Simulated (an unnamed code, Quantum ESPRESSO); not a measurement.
# STM maps of W(110), 3 layers, 2×2 cell, C on a longbridge site, part 2 of 4

Aim: filled- and empty-state images of W(110), 3 layers, 2×2 cell, C on a longbridge site in the Tersoff-Hamann picture.

Quantum ESPRESSO 7.5; plane-wave DFT, LDA, GBRV ultrasoft pseudopotentials; geometry and cross-check by the unnamed code with PAW datasets.

So far. Step 2 (Geometry from the unnamed code): The relaxation lowers the energy by 171 meV an atom. Held were the atoms numbered 1, 2, 3 and 4; the forces quoted are those on the free ones.

### 3. Self-consistent run

The faces differ, yet the run goes without a dipole correction: the window maps sit close to the surface, but its vacuum levels are no clean work functions.

Level of this step: plane-wave DFT, LDA, GBRV ultrasoft pseudopotentials (Quantum ESPRESSO 7.5).

Input file scf.in:

```
&control
  prefix = 'scf'
  outdir = './out'
  pseudo_dir = './pseudo'
  calculation = 'scf'
  tprnfor = .true.
/
&system
  ibrav = 0
  nat = 13
  ntyp = 2
  ecutwfc = 40
  ecutrho = 200
  occupations = 'smearing'
  smearing = 'gaussian'
  degauss = 0.01
/
&electrons
  conv_thr = 1e-07
  mixing_beta = 0.4
  electron_maxstep = 120
  mixing_mode = 'local-TF'
/
ATOMIC_SPECIES
  W   183.8400  w_lda_v1.2.uspp.F.UPF
  C   12.0110  c_lda_v1.2.uspp.F.UPF
CELL_PARAMETERS angstrom
  4.46891485710000 -3.16000000000000 0.00000000000000
  4.46891485710000 3.16000000000000 0.00000000000000
  0.00000000000000 0.00000000000000 21.46891485710000
ATOMIC_POSITIONS crystal
  W   0.000000000000 0.000000000000 0.349342295600
  W   0.000000000000 0.500000000000 0.349342295600
  W   0.500000000000 0.000000000000 0.349342295600
  W   0.500000000000 0.500000000000 0.349342295600
  W   0.250000000000 0.250000000000 0.450312039505
  W   0.250000000000 0.750000000000 0.453194698003
  W   0.750000000000 0.250000000000 0.453194698003
  W   0.750000000000 0.750000000000 0.448585726691
  W   0.007429840615 0.007429840615 0.556153662438
  W   -0.013551026171 0.513551026171 0.555642695480
  W   0.513551026171 -0.013551026171 0.555642695480
  W   0.492570159385 0.492570159385 0.556153662438
  C   0.250000000000 0.250000000000 0.606211964562
K_POINTS automatic
  4 4 1 0 0 0
```

The run is started by

```sh
$ OMP_NUM_THREADS=1 mpirun -n 4 pw.x -nk 1 -in scf.in > scf.out
```

Log:

```text
Program PWSCF v.7.5 starts
[citation notice left out]

     Parallel version (MPI & OpenMP), running on       4 processor cores
     Number of MPI processes:                 4
     Threads/MPI process:                     1

     MPI processes distributed on     1 nodes
[...]
Current dimensions of program PWSCF are:
     Max number of different atomic species (ntypx) = 10
     Max number of k-points (npk) =  40000
     Max angular momentum in pseudopotentials (lmaxx) =  4
     Message from routine setup:
     using ibrav=0 with symmetry is DISCOURAGED, use correct ibrav instead

     R & G space division:  proc/nbgrp/npool/nimage =       4
     Subspace diagonalization in iterative solution of the eigenvalue problem:
     a serial algorithm will be used

     Parallelization info
     --------------------
     sticks:   dense  smooth     PW     G-vecs:    dense   smooth      PW
     Min         401     319     90                48866    34928    5247
     Max         402     320     91                48871    34929    5250
     Sum        1605    1279    363               195475   139713   20993

     Using Slab Decomposition

     bravais-lattice index     =            0
     lattice parameter (alat)  =      10.3430  a.u.
     unit-cell volume          =    4091.9079 (a.u.)^3
     number of atoms/cell      =           13
     number of atomic types    =            2
     number of electrons       =       172.00
     number of Kohn-Sham states=          103
     kinetic-energy cutoff     =      40.0000  Ry
     charge density cutoff     =     200.0000  Ry
     scf convergence threshold =      1.0E-07
     mixing beta               =       0.4000
     number of iterations used =            8  local-TF  mixing
     Exchange-correlation= SLA  PZ   NOGX NOGC
                           (   1   1   0   0   0   0   0)

     celldm(1)=  10.343001  celldm(2)=   0.000000  celldm(3)=   0.000000
     celldm(4)=   0.000000  celldm(5)=   0.000000  celldm(6)=   0.000000

     crystal axes: (cart. coord. in units of alat)
               a(1) = (   0.816497  -0.577350   0.000000 )
               a(2) = (   0.816497   0.577350   0.000000 )
               a(3) = (   0.000000   0.000000   3.922495 )

     reciprocal axes: (cart. coord. in units 2 pi/alat)
               b(1) = (  0.612372 -0.866025  0.000000 )
               b(2) = (  0.612372  0.866025 -0.000000 )
               b(3) = ( -0.000000  0.000000  0.254940 )

     PseudoPot. # 1 for W  read from file:
     ./pseudo/w_lda_v1.2.uspp.F.UPF
     Pseudo is Ultrasoft + core correction, Zval = 14.0
     Generated by new atomic code, or converted to UPF format
     Using radial grid of  923 points,  8 beta functions with:
                l(1) =   0
                l(2) =   0
                l(3) =   0
                l(4) =   1
                l(5) =   1
                l(6) =   2
                l(7) =   2
                l(8) =   3
     Q(r) pseudized with  6 coefficients,  rinner =    1.350   1.350   1.350
                                                       1.350   1.350   1.350
                                                       1.350

     PseudoPot. # 2 for C  read from file:
     ./pseudo/c_lda_v1.2.uspp.F.UPF
     Pseudo is Ultrasoft + core correction, Zval =  4.0
     Generated by new atomic code, or converted to UPF format
     Using radial grid of  721 points,  4 beta functions with:
                l(1) =   0
                l(2) =   0
                l(3) =   1
                l(4) =   1
     Q(r) pseudized with  8 coefficients,  rinner =    1.100   1.100   1.100

     atomic species   valence    mass     pseudopotential
     W                14.00   183.84000     W ( 1.00)
     C                 4.00    12.01100     C ( 1.00)

      4 Sym. Ops. (no inversion) found ( 2 have fractional translation)

   Cartesian axes

     site n.     atom                  positions (alat units)
         1        W      tau(   1) = (   0.0000000   0.0000000   1.3702934  )
         2        W      tau(   2) = (   0.4082483   0.2886751   1.3702934  )
         3        W      tau(   3) = (   0.4082483  -0.2886751   1.3702934  )
         4        W      tau(   4) = (   0.8164966   0.0000000   1.3702934  )
         5        W      tau(   5) = (   0.4082483   0.0000000   1.7663467  )
         6        W      tau(   6) = (   0.8164966   0.2886751   1.7776539  )
         7        W      tau(   7) = (   0.8164966  -0.2886751   1.7776539  )
         8        W      tau(   8) = (   1.2247449   0.0000000   1.7595752  )
         9        W      tau(   9) = (   0.0121329   0.0000000   2.1815099  )
        10        W      tau(  10) = (   0.4082483   0.3043225   2.1795056  )
        11        W      tau(  11) = (   0.4082483  -0.3043225   2.1795056  )
        12        W      tau(  12) = (   0.8043637  -0.0000000   2.1815099  )
        13        C      tau(  13) = (   0.4082483   0.0000000   2.3778633  )

     number of k points=     7  Gaussian smearing, width (Ry)=  0.0100
                       cart. coord. in units 2pi/alat
        k(    1) = (   0.0000000   0.0000000   0.0000000), wk =   0.1250000
        k(    2) = (   0.1530931   0.2165064   0.0000000), wk =   0.5000000
        k(    3) = (  -0.3061862  -0.4330127   0.0000000), wk =   0.2500000
        k(    4) = (   0.3061862   0.0000000   0.0000000), wk =   0.2500000
        k(    5) = (  -0.1530931  -0.6495191   0.0000000), wk =   0.5000000
        k(    6) = (   0.0000000  -0.4330127   0.0000000), wk =   0.2500000
        k(    7) = (  -0.6123724   0.0000000   0.0000000), wk =   0.1250000

     Dense  grid:   195475 G-vectors     FFT dimensions: (  48,  48, 192)

     Smooth grid:   139713 G-vectors     FFT dimensions: (  48,  48, 180)

     Initial potential from superposition of free atoms

     starting charge     170.7967, renormalised to     172.0000

     negative rho (up, down):  7.494E-01 0.000E+00
     Starting wfcs are  160 randomized atomic wfcs

     Self-consistent Calculation

     iteration #  1     ecut=    40.00 Ry     beta= 0.40
     Davidson diagonalization with overlap
     ethr =  1.00E-02,  avg # of iterations =  2.0

     negative rho (up, down):  7.455E-01 0.000E+00

     total energy              =   -1921.47506041 Ry
     estimated scf accuracy    <       2.06393593 Ry

[...]
-34.8148 -34.7539 -34.6902 -34.6471 -34.6372 -34.6109 -34.5870 -34.5412
   -34.5294 -34.5098 -34.4825 -34.3094 -34.2638 -34.2432 -34.2300 -34.2192
   -34.2120 -34.2043 -34.1126 -34.0838 -34.0557 -34.0452 -34.0341 -33.9607
    -7.2927  -4.9020  -2.7967  -2.3310  -2.2988  -2.1423  -2.1152  -2.0205
    -1.9464  -1.6068  -1.3923  -1.2399  -0.8744  -0.8059   0.1689   0.1941
     0.2797   0.3133   0.3632   0.4459   0.4485   0.8080   1.0892   1.3108
     1.3604   1.7150   2.0521   2.0906   2.2091   2.3112   2.5457   2.7978
     3.1383   3.5764   3.7656   4.1538   4.1802   4.2855   4.5281   4.7956
     5.0181   5.1032   5.1159   5.3155   5.3482   5.6574   5.7074   5.7360
     5.8247   5.8386   5.8459   5.8792   6.0095   6.0161   6.2105

          k = 0.1531 0.2165 0.0000 ( 17514 PWs)   bands (ev):

   -70.5666 -70.5039 -70.4983 -70.4856 -70.4682 -70.4474 -70.4285 -70.4139
   -70.3600 -70.3474 -70.3314 -70.3081 -35.3665 -35.3198 -35.2914 -35.2571
   -35.2048 -35.1495 -35.0828 -35.0495 -35.0151 -34.9484 -34.9294 -34.9074
   -34.8475 -34.7911 -34.7215 -34.6823 -34.6627 -34.6181 -34.5945 -34.5149
   -34.5038 -34.4913 -34.4308 -34.4032 -34.3337 -34.2936 -34.2852 -34.2633
   -34.2508 -34.2213 -34.1596 -34.1542 -34.1247 -34.0958 -34.0432 -34.0134
    -7.0842  -4.4436  -2.4650  -2.3545  -2.0506  -1.7545  -1.6923  -1.6688
    -1.5846  -1.3587  -1.2138  -0.9501  -0.5724  -0.3583   0.0261   0.3290
     0.4065   0.4977   0.5402   0.5776   0.6932   0.8953   1.0068   1.2381
     1.3270   1.5227   1.6394   1.6756   1.9680   2.2680   2.4246   2.5506
     2.8769   3.1580   3.1932   3.2208   3.4694   3.5712   3.9302   4.1977
     4.4429   4.7387   4.9201   5.0030   5.0802   5.2523   5.2942   5.3916
     5.5833   5.6743   5.7390   5.7997   5.8570   6.0452   6.1018

          k =-0.3062-0.4330 0.0000 ( 17472 PWs)   bands (ev):

   -70.5391 -70.5306 -70.4934 -70.4868 -70.4598 -70.4536 -70.4194 -70.4193
   -70.3593 -70.3534 -70.3236 -70.3215 -35.2821 -35.2733 -35.1713 -35.1354
   -35.1158 -35.1100 -35.0410 -35.0366 -35.0304 -35.0192 -34.8367 -34.8221
   -34.7710 -34.7666 -34.6907 -34.6588 -34.6374 -34.6190 -34.5972 -34.5620
   -34.5361 -34.5344 -34.5303 -34.4954 -34.4157 -34.4000 -34.3088 -34.3081
   -34.2861 -34.2730 -34.2652 -34.2459 -34.1351 -34.1131 -34.0404 -34.0388
    -6.8570  -3.4875  -3.2614  -2.0913  -1.4938  -1.2061  -1.0376  -1.0278
    -0.9938  -0.9559  -0.8058  -0.5648  -0.4673  -0.1165   0.0669   0.1100
     0.4616   0.5906   0.5937   0.6315   0.7250   0.8783   1.0114   1.0716
     1.3653   1.3744   1.6263   1.6722   1.9326   2.0936   2.1722   2.2096
     2.3584   2.6628   2.6774   2.7144   2.8181   2.8449   3.6897   3.7959
     4.0153   4.0441   4.3018   4.3217   4.6492   5.1233   5.1551   5.2260
     5.3058   5.3994   5.4029   5.4210   5.5643   5.7073   5.7962

          k = 0.3062 0.0000 0.0000 ( 17483 PWs)   bands (ev):

   -70.5614 -70.5010 -70.4868 -70.4816 -70.4763 -70.4561 -70.4233 -70.4138
   -70.3591 -70.3542 -70.3325 -70.3137 -35.3058 -35.2938 -35.2475 -35.2299
   -35.1717 -35.1190 -35.0323 -34.9744 -34.9495 -34.9126 -34.9009 -34.8660
   -34.8032 -34.7596 -34.6738 -34.6655 -34.6429 -34.6279 -34.6026 -34.5540
   -34.5458 -34.4971 -34.4707 -34.3720 -34.3694 -34.3368 -34.3174 -34.3078
   -34.2793 -34.2455 -34.2391 -34.2008 -34.1659 -34.1485 -34.1424 -34.1201
    -7.0877  -4.2627  -2.2509  -1.9482  -1.8893  -1.8089  -1.7735  -1.4226
    -1.3989  -1.2433  -1.1629  -0.6080  -0.4264  -0.4252   0.0932   0.2508
     0.5696   0.6078   0.6580   0.7408   1.0323   1.1567   1.2001   1.5321
     1.5374   1.6256   1.9384   2.0126   2.0149   2.3306   2.4709   2.8146
     2.8515   2.9261   3.1585   3.2405   3.2484   3.4890   3.6498   4.0770
     4.0863   4.2120   4.3547   4.4443   4.6056   4.8199   4.9571   5.0424
     5.3214   5.6261   5.7517   5.8830   5.9202   6.1287   6.2052

          k =-0.1531-0.6495 0.0000 ( 17469 PWs)   bands (ev):

   -70.5369 -70.5150 -70.4971 -70.4836 -70.4651 -70.4586 -70.4173 -70.4135
   -70.3634 -70.3562 -70.3278 -70.3255 -35.2292 -35.1691 -35.1273 -35.1060
   -35.0953 -35.0603 -35.0537 -34.9696 -34.9265 -34.9170 -34.8270 -34.8122
   -34.7347 -34.7156 -34.6858 -34.6679 -34.6447 -34.6301 -34.5941 -34.5845
   -34.5635 -34.5577 -34.5417 -34.4859 -34.4277 -34.3837 -34.3714 -34.3591
   -34.3382 -34.3000 -34.2859 -34.2543 -34.2400 -34.2211 -34.1570 -34.1373
    -6.8748  -3.3463  -2.5515  -1.8813  -1.6904  -1.1882  -0.9565  -0.8786
    -0.8333  -0.7399  -0.6274  -0.3304  -0.2367   0.0730   0.2155   0.2491
     0.5747   0.6243   0.7179   0.7811   0.7994   0.8801   1.1644   1.2581
     1.4669   1.5295   1.7167   1.7960   1.9437   2.1571   2.1620   2.1988
     2.3865   2.5160   2.6989   2.7254   2.8837   3.2151   3.4124   3.5118
     3.7406   3.8258   3.8689   4.1974   4.2941   4.4000   4.6540   4.7397
     4.8112   5.0811   5.3642   5.5928   5.8132   5.9077   6.0210

          k = 0.0000-0.4330 0.0000 ( 17484 PWs)   bands (ev):

   -70.5483 -70.5099 -70.5009 -70.4911 -70.4663 -70.4464 -70.4260 -70.4111
   -70.3637 -70.3497 -70.3313 -70.3151 -35.2239 -35.2090 -35.2036 -35.1837
   -35.1278 -35.1144 -35.0818 -34.9862 -34.9713 -34.9529 -34.9325 -34.8670
   -34.8585 -34.8055 -34.7737 -34.7288 -34.6660 -34.6564 -34.5993 -34.5450
   -34.5073 -34.4528 -34.3867 -34.3795 -34.3745 -34.3650 -34.3503 -34.3019
   -34.2898 -34.2546 -34.2047 -34.1869 -34.1696 -34.1582 -34.1186 -34.1166
    -6.8640  -3.7410  -2.3220  -2.1695  -1.7146  -1.6367  -1.3519  -0.9612
    -0.9555  -0.8127  -0.7913  -0.6182  -0.0817   0.0269   0.1064   0.1555
     0.4218   0.5140   0.6283   0.7385   0.7485   0.8885   0.8944   0.9958
     1.0649   1.1966   1.3749   1.4492   1.7601   1.8411   1.9245   2.0092
     2.1633   2.3074   2.4389   2.5948   2.8783   3.5538   3.8064   3.8489
     4.2308   4.5080   4.6189   4.7067   4.7547   5.0693   5.0748   5.3509
     5.5230   5.6627   5.7778   5.8714   5.9153   5.9458   6.1612

[...]
the Fermi energy is     3.5428 ev

!    total energy              =   -1921.31632287 Ry
     estimated scf accuracy    <       0.00000003 Ry
     smearing contrib. (-TS)   =      -0.00684427 Ry
     internal energy E=F+TS    =   -1921.30947860 Ry

     The total energy is F=E-TS. E is the sum of the following terms:
     one-electron contribution =  -12137.98216974 Ry
     hartree contribution      =    6056.13215625 Ry
     xc contribution           =    -494.94895074 Ry
     ewald contribution        =    4655.48948564 Ry

     convergence has been achieved in  17 iterations

     negative rho (up, down):  7.758E-01 0.000E+00

     Forces acting on atoms (cartesian axes, Ry/au):

     atom    1 type  1   force =     0.00246927   -0.00000000    0.02302507
     atom    2 type  1   force =    -0.00000000    0.00528878    0.02756831
     atom    3 type  1   force =    -0.00000000   -0.00528878    0.02756831
     atom    4 type  1   force =    -0.00246927    0.00000000    0.02302507
     atom    5 type  1   force =     0.00000000    0.00000000   -0.00306767
     atom    6 type  1   force =     0.00000000    0.00000000    0.00026023
     atom    7 type  1   force =     0.00000000    0.00000000    0.00026023
     atom    8 type  1   force =     0.00000000    0.00000000   -0.00310789
     atom    9 type  1   force =     0.00294727    0.00000000   -0.02118632
     atom   10 type  1   force =    -0.00000000   -0.00674220   -0.01477771
     atom   11 type  1   force =     0.00000000    0.00674220   -0.01477771
     atom   12 type  1   force =    -0.00294727   -0.00000000   -0.02118632
     atom   13 type  2   force =     0.00000000    0.00000000   -0.02360359

     Total force =     0.068320     Total SCF correction =     0.000512

[...]
=------------------------------------------------------------------------------=
   JOB DONE.
=------------------------------------------------------------------------------=
```

This step gave:

* free energy: -26140.8403 eV
* energy at zero smearing: -26140.7937 eV
* Fermi energy: 3.543 eV

### 4. Potential by pp.x

The electrostatic potential (plot_num = 11) is written and averaged over planes.

Input file pot.in:

```
&inputpp
  prefix = 'scf'
  outdir = './out'
  filplot = 'pot.dat'
  plot_num = 11
/
```

The run is started by

```sh
$ OMP_NUM_THREADS=1 mpirun -n 4 pp.x -in pot.in > pot.out
```

Log:

```text
[banner, memory and clock lines left out]
Program POST-PROC v.7.5 starts

          URL

     ./out/scf.save/

     IMPORTANT: XC functional enforced from input :
     Exchange-correlation= PZ
                           (   1   1   0   0   0   0   0)
     Any further DFT definition will be discarded
     Please, verify this is what you really want

     negative rho (up, down):  7.758E-01 0.000E+00

     Calling punch_plot, plot_num =  11
     Writing data to file  pot.dat
     Message from routine chdens:
     namelist plot not found or invalid, exiting
```

Read from the output:

| Item | Value |
| --- | --- |
| slope of the potential above | -0.03629 eV/Å |
| upper vacuum line continued to the top atoms, over the Fermi level | 5.646 eV |
| slope of the potential below | -0.03679 eV/Å |
| lower vacuum line continued to the bottom atoms, over the Fermi level | 5.064 eV |

Electrostatic potential energy of an electron; zero at the Fermi level. Potential energy, planar mean against z:

z (Å), potential energy, planar mean (eV) and a bar from the least value:
```
        0        5.3 ##############################
        1        5.3 ##############################
        2        5.3 ##############################
        3        5.2 ##############################
        4        5.2 #############################
        5        5.0 #############################
        6        3.2 ###########################
        7      -10.3 #######
        8      -10.5 ######
        9       -7.4 ###########
       10      -13.6 ##
       11       -3.6 #################
       12      -15.0 
       13       -3.1 #################
       14        4.9 #############################
       15        5.5 ##############################
       16        5.5 ##############################
       17        5.5 ##############################
       18        5.5 ##############################
       19        5.4 ##############################
       20        5.4 ##############################
       21        5.4 ##############################
```

The vacuum slopes by 36 meV/Å, alike on both sides: the field of the images of an uncorrected polar slab, so these levels are no clean work functions.

(Part 2 of 4 ends here.)

[Logs are printed without paths, hosts, clocks, repeated set-up lines and the standing remarks that a program may print on its own settings, such as how far it seeks lower states.]

[Hosts, paths, dates, database ids (printed as entryN), source tags and the programs' standing remarks are cut or masked in the printed files.]

[Maps of the electrostatic potential energy from the unnamed code leave out the sawtooth potential of an applied field or a dipole correction, so their vacuum need not be flat; planar profiles and work functions include it.]
